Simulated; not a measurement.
## Photoemission of the MXene Cr3C2 with O ends

Wanted: the XPS lines and the band structure of the MXene Cr3C2 with O ends.

Calculated with an electronic-structure code; DFT, PBEsol, plane-wave PAW, default files, scalar-relativistic.

**1. The structure**

The cell holds 7 atoms: 2 O, 3 Cr and 2 C. Its edges and angles: a = 2.850 Å, b = 2.850 Å, c = 21.700 Å, α = 90.0°, β = 90.0°, γ = 120.0°. It derives from Cr3C2. How the cell was made: MXene sheet; termination: O; lattice typed at the start. Regions: L1, 1 atom (1 O); L2, 1 atom (1 Cr); L3, 1 atom (1 C); in, 2 atoms (1 Cr and 1 C); rest, 2 atoms (1 Cr and 1 O). Vacuum lies along c.

**2. Relaxation**

Levels and vacuum steps follow bond lengths, so the atoms are relaxed first.

input.yaml reads:

```yaml
crystal:
  lattice:
    - [2.85, 0.0, 0.0]
    - [-1.425, 2.4681724008, 0.0]
    - [0.0, 0.0, 21.7]
  atoms:
    - { symbol: O, position: [0.666666667, 0.333333333, 0.65437788] }
    - { symbol: Cr, position: [0.333333333, 0.666666667, 0.610599078], spin: 3.0 }
    - { symbol: C, position: [0.0, 0.0, 0.555299539] }
    - { symbol: Cr, position: [0.666666667, 0.333333333, 0.5], spin: 3.0 }
    - { symbol: C, position: [0.333333333, 0.666666667, 0.444700461] }
    - { symbol: Cr, position: [0.0, 0.0, 0.389400922], spin: 3.0 }
    - { symbol: O, position: [0.666666667, 0.333333333, 0.34562212] }
magnetization:
  spin_polarized: true
kpoints:
  mp_grid: { grid: [12, 12, 1] }
scf:
  occupations: { method: fermi_dirac, width: 0.05 }
  n_extra_bands: 8
hamiltonian:
  xc: pbesol
  pseudopotentials: { kind: paw }
output:
  forces: true
  write_potential: true
  volumetric_format: []
relax:
  f_tol: 0.03
  max_steps: 45
  cell: { fix: [c, alpha, beta] }
```

Command:

```sh
dft run input.yaml --threads 8 --pin off --max-ram 12288MiB --backend cpu --events-out ev --progress --plain --runs-dir out
```

Numbers of over 12 decimals in the logs are rounded to 6 here.

What it wrote:

```text
Warning: the band count 39 (scf.n_extra_bands) hosts the net moment |M| = 9.0000 μB (N_el = 62) but caps the reachable moment at 2·n_bands − N_el = 16.0000 μB, below the 43 bands that the automatic rule leaves for it — a moment growing past the seed, or the majority channel's smearing tail, pins there with fewer empty majority states than that count leaves; raise or omit scf.n_extra_bands unless the cap is intended
scf.n_extra_bands = 8 over 31 filled bands (N_el = 62.0): the run solves 39 bands
Engine: dft, aarch64-unknown-linux-gnu
Pseudopotentials: kind: paw
Pseudopotential: O, paw, valence charge 6, recommended cutoff 420 eV (normal), O.paw
Pseudopotential: Cr, paw, valence charge 14, recommended cutoff 420 eV (normal), Cr.paw
Pseudopotential: C, paw, valence charge 4, recommended cutoff 420 eV (normal), C.paw
Functional definition: PBEsol
  exchange = pbesol_x
  correlation = pbesol_c
Crystal: 7 atoms, lattice volume = 152.644 Å³
Basis set: ecut = 420 eV, 2977 PW (Γ), exchange–correlation on 40×40×300 points (8 copies of the dense FFT grid, shifted against one another)
Bands: 39, of which v1, the nominal top of the filled ones, is band 31 counted from 1 (30 counted from 0)
Symmetry: 12 space group operations
Space group: P-3m1 (ITA 164), of the structure as read, at distance tolerance 5.3e-5 Å
Magnetic group: BNS 164.85 (UNI 1315), of the structure as read, at distance tolerance 5.3e-5 Å
k-points: 19 of 144
Non-local potential: O, projectors of the file, l = 0: 2, l = 1: 2, l = 2: 1
Non-local potential: Cr, projectors of the file, l = 0: 3, l = 1: 2, l = 2: 3, l = 3: 1
Non-local potential: C, projectors of the file, l = 0: 2, l = 1: 2, l = 2: 1
PAW form: soft (Blöchl's): semilocal exchange-correlation on the pseudo side does not see the compensation charge
PAW frozen core: O, regenerated for the run's functional, and the local potential with it (the file was generated under x = pbe(κ = 0.804, μ = 0.219515), c = pbe(β = 0.066725))
PAW frozen core: Cr, regenerated for the run's functional, and the local potential with it (the file was generated under x = pbe(κ = 0.804, μ = 0.219515), c = pbe(β = 0.066725))
PAW frozen core: C, regenerated for the run's functional, and the local potential with it (the file was generated under x = pbe(κ = 0.804, μ = 0.219515), c = pbe(β = 0.066725))
PAW one-centre angular grid: O, 110 points (default); XC on 64 Gauss nodes
PAW one-centre angular grid: Cr, 590 points (default); XC on 64 Gauss nodes
PAW one-centre angular grid: C, 110 points (default); XC on 64 Gauss nodes
Initial density: superposition of atomic densities (neutral atoms: chi_scale 0, normalization atom)
Starting moments: Σ|m| = 9 μB on 3 of 7 sites
Initial wavefunctions: pseudopotential atomic-orbital guess
Functional: x = pbesol(κ = 0.804, μ = 0.123457), c = pbesol(β = 0.046)
SCF iter   1: F=—  HF=-11674.578596 eV  |F-HF|=—  |Δ(HF+E_count)|=         —  Δρ=1.34e-1 (↑1.34e-1 ↓8.13e-2)  dr2=6.97e1  dr2_m=2.56e0  M=5.193 μB ∫|m|=5.670 μB  β_m=0.30  ethr=3.10e-3  ⟨swp⟩=8.0  Hψ=7148  notcnv=0
Mixer restart at iter 1: flushing history
preconditioner: auto → LDOS  [metal: Δε(μ)=0.059 eV  Ē_g=10.010 eV  σ=0.050 eV  W_gap=0.29  n_scr=16 (ndim 8)  ℏωp=18.5 eV  f_vac=0.571  D(μ)=3.00/eV (n_scr^D=12)]
spin=Collinear: LDOS preconditioning applied to the charge; magnetization (m = ρ↑ − ρ↓) channel mixes plain (no charge-response kernel on spin).
SCF iter   2: F=—  HF=-11664.918995 eV  |F-HF|=—  |Δ(HF+E_count)|=    9.66e0  Δρ=6.65e-2 (↑6.65e-2 ↓4.75e-2)  dr2=1.99e1  dr2_m=7.32e-1  M=5.226 μB ∫|m|=5.985 μB  β_m=0.46  ethr=3.10e-3  ⟨swp⟩=4.1  Hψ=4125  notcnv=0  defer=24
SCF iter   3: F=—  HF=-11661.941194 eV  |F-HF|=—  |Δ(HF+E_count)|=    2.98e0  Δρ=1.16e-2 (↑1.00e-2 ↓1.16e-2)  dr2=1.48e-1  dr2_m=6.52e-2  M=5.066 μB ∫|m|=6.109 μB  β_m=0.61  ethr=3.10e-3  ⟨swp⟩=3.8  Hψ=4206  notcnv=0  defer=24
SCF iter   4: F=—  HF=-11662.231279 eV  |F-HF|=—  |Δ(HF+E_count)|=         —  Δρ=2.22e-2 (↑2.22e-2 ↓1.31e-2)  dr2=2.36e-1  dr2_m=4.11e-1  M=4.296 μB ∫|m|=5.212 μB  β_m=0.61  ethr=2.38e-4  ⟨swp⟩=3.4  Hψ=3686  notcnv=0  defer=23
SCF iter   5: F=—  HF=-11662.185333 eV  |F-HF|=—  |Δ(HF+E_count)|=   4.59e-2  Δρ=8.38e-3 (↑8.38e-3 ↓8.29e-3)  dr2=4.56e-2  dr2_m=9.22e-2  M=4.291 μB ∫|m|=5.207 μB  β_m=0.81  ethr=2.38e-4  ⟨swp⟩=3.6  Hψ=3659  notcnv=0  defer=23
SCF iter   6: F=—  HF=-11662.181940 eV  |F-HF|=—  |Δ(HF+E_count)|=   3.39e-3  Δρ=4.33e-3 (↑3.77e-3 ↓4.33e-3)  dr2=1.22e-1  dr2_m=1.53e-2  M=4.251 μB ∫|m|=5.087 μB  β_m=0.75  ethr=7.36e-5  ⟨swp⟩=3.6  Hψ=3903  notcnv=0  defer=20
SCF iter   7: F=—  HF=-11662.177505 eV  |F-HF|=—  |Δ(HF+E_count)|=   4.43e-3  Δρ=1.98e-3 (↑1.98e-3 ↓9.99e-4)  dr2=8.50e-3  dr2_m=1.89e-3  M=4.213 μB ∫|m|=5.004 μB  β_m=0.70  ethr=7.36e-5  ⟨swp⟩=2.5  Hψ=2429  notcnv=0  defer=20
SCF iter   8: F=—  HF=-11662.175076 eV  |F-HF|=—  |Δ(HF+E_count)|=   2.43e-3  Δρ=4.20e-4 (↑3.34e-4 ↓4.20e-4)  dr2=5.76e-4  dr2_m=1.19e-4  M=4.217 μB ∫|m|=5.005 μB  β_m=0.79  ethr=1.37e-5  ⟨swp⟩=3.3  Hψ=3520  notcnv=0  defer=20
SCF iter   9: F=—  HF=-11662.175310 eV  |F-HF|=—  |Δ(HF+E_count)|=   2.34e-4  Δρ=1.41e-4 (↑1.41e-4 ↓7.81e-5)  dr2=1.67e-4  dr2_m=5.00e-6  M=4.212 μB ∫|m|=4.990 μB  β_m=0.76  ethr=9.29e-7  ⟨swp⟩=2.3  Hψ=2286  notcnv=0  defer=20
SCF iter  10: F=—  HF=-11662.175304 eV  |F-HF|=—  |Δ(HF+E_count)|=   6.92e-6  Δρ=5.27e-5 (↑5.27e-5 ↓2.46e-5)  dr2=1.89e-5  dr2_m=6.41e-7  M=4.212 μB ∫|m|=4.989 μB  β_m=0.76  ethr=2.69e-7  ⟨swp⟩=2.0  Hψ=2105  notcnv=0  defer=20
SCF iter  11: F=—  HF=-11662.175308 eV  |F-HF|=—  |Δ(HF+E_count)|=   4.68e-6  Δρ=1.34e-5 (↑1.34e-5 ↓8.81e-6)  dr2=2.64e-7  dr2_m=9.37e-8  M=4.212 μB ∫|m|=4.989 μB  β_m=0.79  ethr=3.05e-8  ⟨swp⟩=2.1  Hψ=2145  notcnv=0  defer=20
SCF iter  12: F=—  HF=-11662.175308 eV  |F-HF|=—  |Δ(HF+E_count)|=   2.10e-8  Δρ=3.24e-6 (↑2.40e-6 ↓3.24e-6)  dr2=2.01e-8  dr2_m=8.33e-9  M=4.212 μB ∫|m|=4.989 μB  β_m=0.82  ethr=4.26e-10  ⟨swp⟩=3.1  Hψ=3183  notcnv=0  defer=20
SCF iter  13: F=-11662.175308 eV  HF=-11662.175308 eV  |F-HF|=2.04e-9  |Δ(HF+E_count)|=   1.40e-8  Δρ=9.36e-7 (↑9.36e-7 ↓7.26e-7)  dr2=2.92e-9  dr2_m=4.29e-10  M=4.212 μB ∫|m|=4.988 μB  ethr=3.25e-11  ⟨swp⟩=7.4  Hψ=10693  notcnv=0
SCF 1 converged in 13 iterations: F = -11662.175308 eV  dr2 = 2.92e-9
  greatest PAW one-centre occupation: 1.000 electrons in one spin orbital (limit 2), on the Cr atom at site 5 (counted from 0), in its partial waves of l = 0
[...]
relax step   5: F+E_penalty+E_count = -11662.20582457 eV  Δ(F+E_penalty+E_count) = -1.259e-4 eV  max|allowed force component| = 2.174e-3 eV/Å  Δτ_max = 0.0013 Å  P = +0.009 GPa  Ω = 151.587 Å³  energy of the carried Pulay correction = +1.796e-3 eV  fix = [c, alpha, beta]  reactions: c +0.016 GPa  (7 SCF iters, dr2 threshold 7.59e-9 eV, accepted)
Initial wavefunctions: pseudopotential atomic-orbital guess (no wavefunctions were taken with the density)
iter 1 solved again at ethr=2.58e-7 eV; its pass at ethr=3.10e-3 eV (dr2=1.60e-4 eV) is discarded
SCF iter   1: F=—  HF=-11662.204106 eV  |F-HF|=—  |Δ(HF+E_count)|=         —  Δρ=1.81e-5 (↑1.73e-5 ↓1.81e-5)  dr2=7.77e-7  dr2_m=5.35e-9  M=4.222 μB ∫|m|=4.982 μB  β_m=0.65  ethr=2.58e-7  ⟨swp⟩=4.5  Hψ=12529  notcnv=0
preconditioner: auto → LDOS  [metal: Δε(μ)=0.038 eV  Ē_g=7.840 eV  σ=0.050 eV  W_gap=0.19  n_scr=12 (ndim 8)  ℏωp=18.6 eV  f_vac=0.583  D(μ)=2.63/eV (n_scr^D=12)]
spin=Collinear: LDOS preconditioning applied to the charge; magnetization (m = ρ↑ − ρ↓) channel mixes plain (no charge-response kernel on spin).
SCF iter   2: F=—  HF=-11662.204114 eV  |F-HF|=—  |Δ(HF+E_count)|=   8.29e-6  Δρ=6.85e-6 (↑6.85e-6 ↓6.83e-6)  dr2=1.09e-7  dr2_m=1.43e-9  M=4.222 μB ∫|m|=4.982 μB  β_m=0.53  ethr=1.25e-9  ⟨swp⟩=3.2  Hψ=3333  notcnv=0
SCF iter   3: F=—  HF=-11662.204115 eV  |F-HF|=—  |Δ(HF+E_count)|=   1.59e-7  Δρ=2.44e-6 (↑2.36e-6 ↓2.44e-6)  dr2=1.39e-8  dr2_m=3.92e-10  M=4.222 μB ∫|m|=4.982 μB  β_m=0.55  ethr=1.75e-10  ⟨swp⟩=2.2  Hψ=2385  notcnv=0
SCF iter   4: F=—  HF=-11662.204115 eV  |F-HF|=—  |Δ(HF+E_count)|=   4.90e-8  Δρ=6.24e-7 (↑6.24e-7 ↓4.67e-7)  dr2=1.25e-9  dr2_m=1.65e-10  M=4.222 μB ∫|m|=4.982 μB  β_m=0.62  ethr=2.24e-11  ⟨swp⟩=2.4  Hψ=2298  notcnv=0
SCF iter   5: F=—  HF=-11662.204115 eV  |F-HF|=—  |Δ(HF+E_count)|=   9.72e-9  Δρ=3.22e-7 (↑3.22e-7 ↓2.76e-7)  dr2=3.96e-10  dr2_m=1.92e-11  M=4.222 μB ∫|m|=4.982 μB  β_m=0.59  ethr=2.02e-12  ⟨swp⟩=3.2  Hψ=3125  notcnv=0
SCF iter   6: F=—  HF=-11662.204115 eV  |F-HF|=—  |Δ(HF+E_count)|=  3.49e-10  Δρ=8.06e-8 (↑8.06e-8 ↓4.87e-8)  dr2=1.21e-11  dr2_m=1.97e-12  M=4.222 μB ∫|m|=4.982 μB  β_m=0.59  ethr=1.00e-12  ⟨swp⟩=2.1  Hψ=1960  notcnv=0
SCF iter   7: F=—  HF=-11662.204115 eV  |F-HF|=—  |Δ(HF+E_count)|=  7.28e-11  Δρ=2.13e-8 (↑2.13e-8 ↓1.67e-8)  dr2=1.20e-12  dr2_m=1.48e-13  M=4.222 μB ∫|m|=4.982 μB  β_m=0.75  ethr=1.00e-12  ⟨swp⟩=1.1  Hψ=1489  notcnv=0
SCF iter   8: F=-11662.204115 eV  HF=-11662.204115 eV  |F-HF|=2.18e-11  |Δ(HF+E_count)|=  2.55e-11  Δρ=1.16e-8 (↑1.16e-8 ↓1.16e-8)  dr2=9.22e-13  dr2_m=3.47e-14  M=4.222 μB ∫|m|=4.982 μB  ethr=1.00e-12  ⟨swp⟩=6.9  Hψ=7771  notcnv=0
SCF 6 converged in 8 iterations: F = -11662.204115 eV  dr2 = 9.22e-13
relax step   6: F+E_penalty+E_count = -11662.20411465 eV  Δ(F+E_penalty+E_count) = +1.710e-3 eV  max|allowed force component| = 2.106e-3 eV/Å  Δτ_max = 0.0000 Å  P = -0.009 GPa  Ω = 151.587 Å³  fix = [c, alpha, beta]  reactions: c +0.014 GPa  stress off target by 2.11e-2 GPa on what of the cell is left free  SCF on the basis re-selected at this cell (its energy is not comparable with the rows above)  (8 SCF iters)
basis re-selected at this cell: Δ(F+E_penalty+E_count) = +1.710e-3 eV, ΔP = -0.019 GPa vs the last step (what re-selecting the basis moved, of the pressure what is left beyond the Pulay correction that the steps carried, after the strain that the cell walked since its last selection, with what the two solves' SCF thresholds leave and, on support functions, any second-order correction that the steps lacked; it is no m [...]
WARN: The output density's exchange-correlation potential varies sharply where the density is thin. Do not read a vacuum level from v_tot or v_xc, or from such a field of the output density. On a cell that repeats whose density bears no net charge and no dipole along the vacuum's axis use v_es (v_loc + v_h of the components); under efield.dipole_correction with no amplitude use v_es + v_field, which holds any externa [...]
an SCF from ferrimagnetic starting moments (0.00, 3.00, 0.00, -3.00, 0.00, 3.00, 0.00 Bohr magnetons, atom by atom) was not made, so that it is not known whether that order lies lower: the deck asks for what bars it, or types moments that do (magnetization.spin_polarized, in the input reference, names some of the keys), or the run goes by scf.lower_state_search: light, the default, which as a rule tries one only behi [...]
SCF converged after 8 iterations
Magnetization: 4.2217 μB (33.1109 up, 28.8891 down)
Absolute magnetization: 4.9851 μB (∫|ρ↑−ρ↓|, with the PAW one-centre terms)
Spin contamination: 0.1241 ħ² per cell (⟨S²⟩ above its minimum at these occupations)
Per-site moments (μB) at R_I (Å): [(-0.026040, 0.782994), (1.538849, 0.782994), (-0.129397, 0.830665), (0.708267, 0.830665), (-0.129397, 0.830665), (1.538849, 0.782994), (-0.026040, 0.782994)]
Free energy (F): -11662.204115 eV
Harris-Foulkes:  -11662.204115 eV  (|F-HF|=2.18e-11)
Internal energy: -11662.181475 eV  (E = F + TS)
E sigma→0 (E₀):  -11662.192795 eV
Entropy (-TS):   -0.022640 eV (-3.234 meV/atom)
Fermi energy:    2.323368 eV
--- Per-component energies (eV) ---
  E_band       = -1315.096311
  E_kinetic    = 1555.170575
  E_local      = -78001.695309  (includes V_loc(G=0)·N_el)
  E_nonlocal   = 390.289111
  E_hartree    = 38188.082957
  E_xc         = -658.408395
  E_vxc        = -840.342342  (∫ρ·V_xc dr)
  E_paw        = -3993.358858  (= ΣΔE_a)
  E_vpaw       = -794.689978  (= ΣTr[D̂ρ^β])
  E_aug_tail   = 0.005860  (compensation charges beyond the density's cutoff)
  E_ewald      = 30857.139808
  E_core_change = 0.592775  (= ΣΔE_core)
  E_smearing   = -0.022640  (= −TS)
  E_closure    = -0.000000  (closes the sum)
  Σ components = -11662.204115   (vs F -11662.204115, Δ=0.00e0)
--- Forces (eV/Å), atoms counted from 1 ---
  atom   1  O      0.00000000    -0.00000000     0.00210614
  atom   2  Cr     0.00000000     0.00000000    -0.00024005
  atom   3  C      0.00000000     0.00000000    -0.00011683
  atom   4  Cr     0.00000000    -0.00000000     0.00000000
  atom   5  C      0.00000000     0.00000000     0.00011683
  atom   6  Cr     0.00000000     0.00000000     0.00024005
  atom   7  O      0.00000000     0.00000000    -0.00210614
  max |Σ_I F_I| component: 2.54e-17 eV/Å
--- Stress (GPa, compression-positive) ---
       -0.021086       0.000000      -0.000000
       -0.000000      -0.021086       0.000000
       -0.000000       0.000000       0.013715
  P = ⅓ Tr σ = -0.0095 GPa (-0.095 kbar)
--- Band table (eV; the first three rows and the last of 38) ---
  k-point 0 ↑: bands = [... 27 lower, 0.8269, 0.8269, 1.4162, 1.7254, 1.7254, 1.8018, 2.1566, 2.1566, ... 4 higher]
  k-point 1 ↑: bands = [... 27 lower, 0.6854, 0.8310, 1.3227, 1.5995, 1.7258, 1.8275, 2.4279, 2.5164, ... 4 higher]
  k-point 2 ↑: bands = [... 27 lower, 0.1862, 0.8828, 1.0381, 1.5145, 1.7120, 1.9821, 2.8027, 2.8735, ... 4 higher]
  k-point 18 ↓: bands = [... 27 lower, -1.1454, 3.0212, 3.0212, 3.0743, 3.4673, 3.4673, 4.2641, 4.2971, ... 4 higher]
--- Relaxed structure (5 steps of the walk, 5 accepted, 1 SCFs on fresh bases) ---
  F+E_penalty+E_count = -11662.20411465 eV   max|allowed force component| = 2.106e-3 eV/Å   (the final SCF, on the basis selected at the relaxed cell)
  cell:  # Å, volume = 151.5874 Å³
    - [2.840118, 0, 0]
    - [-1.420059, 2.459614, 0]
    - [0, 0, 21.7]
  atoms:
    - { symbol: O, position: [0.666667, 0.333333, 0.654945] }
    - { symbol: Cr, position: [0.333333, 0.666667, 0.610881] }
    - { symbol: C, position: [1.2084060123489913e-17, -2.9077269684870345e-17, 0.553867] }
    - { symbol: Cr, position: [0.666667, 0.333333, 0.500000] }
    - { symbol: C, position: [0.333333, 0.666667, 0.446133] }
    - { symbol: Cr, position: [1.208406012348991e-17, -2.907726968487035e-17, 0.389119] }
    - { symbol: O, position: [0.666667, 0.333333, 0.345055] }
```

It took 29 s on 8 threads of Arm Neoverse N1, shared host; peak memory 0.8 GiB.

Relaxation path:

```csv
step,energy less that of the first step (eV),largest force component (eV/Å),pressure (GPa),volume (Å³)
1,0.0000,0.7535,-0.53,152.64
2,-0.0229,0.3901,-0.18,151.80
3,-0.0303,0.0624,-0.03,151.61
4,-0.0304,0.0296,-0.05,151.63
5,-0.0305,0.0022,0.01,151.59
6*,-0.0288,0.0021,-0.01,151.59
```

Relaxation steps marked * repeat the geometry before them on a plane-wave basis chosen anew for their cell, so energy and pressure can jump there.

Forces are held to the 12 operations that the run works with; a distortion that breaks them can't arise in this run.

```csv
cell as run,before,after,change
a (Å),2.850,2.840,-0.3 %
b (Å),2.850,2.840,-0.3 %
```

The atoms that moved most (Å, along periodic axes as changes of fractional coordinates times the final cell, across vacuum about the mean position):

```csv
atom,dx,dy,dz,length
C3,0.000,0.000,-0.031,0.031
C5,0.000,0.000,0.031,0.031
O7,0.000,0.000,-0.012,0.012
O1,0.000,0.000,0.012,0.012
Cr6,0.000,0.000,-0.006,0.006
Cr2,0.000,0.000,0.006,0.006
```

Numbers from this step:

```
free energy               : -11662.2041 eV
energy at zero smearing   : -11662.1928 eV
smearing term TS          : 0.02264 eV
Fermi energy              : 2.323 eV
magnetization             : 4.222 μB
absolute magnetization    : 4.985 μB
site moments              : -0.02604, 1.539, -0.1294, 0.7083, -0.1294, 1.539, -0.02604 μB
symmetry operations       : 12
pressure                  : -0.009486 GPa
work function, upper face : 6.431 eV
work function, lower face : 6.431 eV
```

The relaxation ends with a largest force component of 0.0021 eV/Å.

(Part 1 of 3 ends here.)

[Logs are printed without paths, hosts, clocks, repeated set-up lines and the standing remarks that a program may print on its own settings, such as how far it seeks lower states.]

[Hosts, paths, dates, database ids (printed as entryN), source tags and the programs' standing remarks are cut or masked in the printed files.]

[Maps of the electrostatic potential energy from the program leave out the sawtooth potential of an applied field or a dipole correction, so their vacuum need not be flat; work functions include it.]
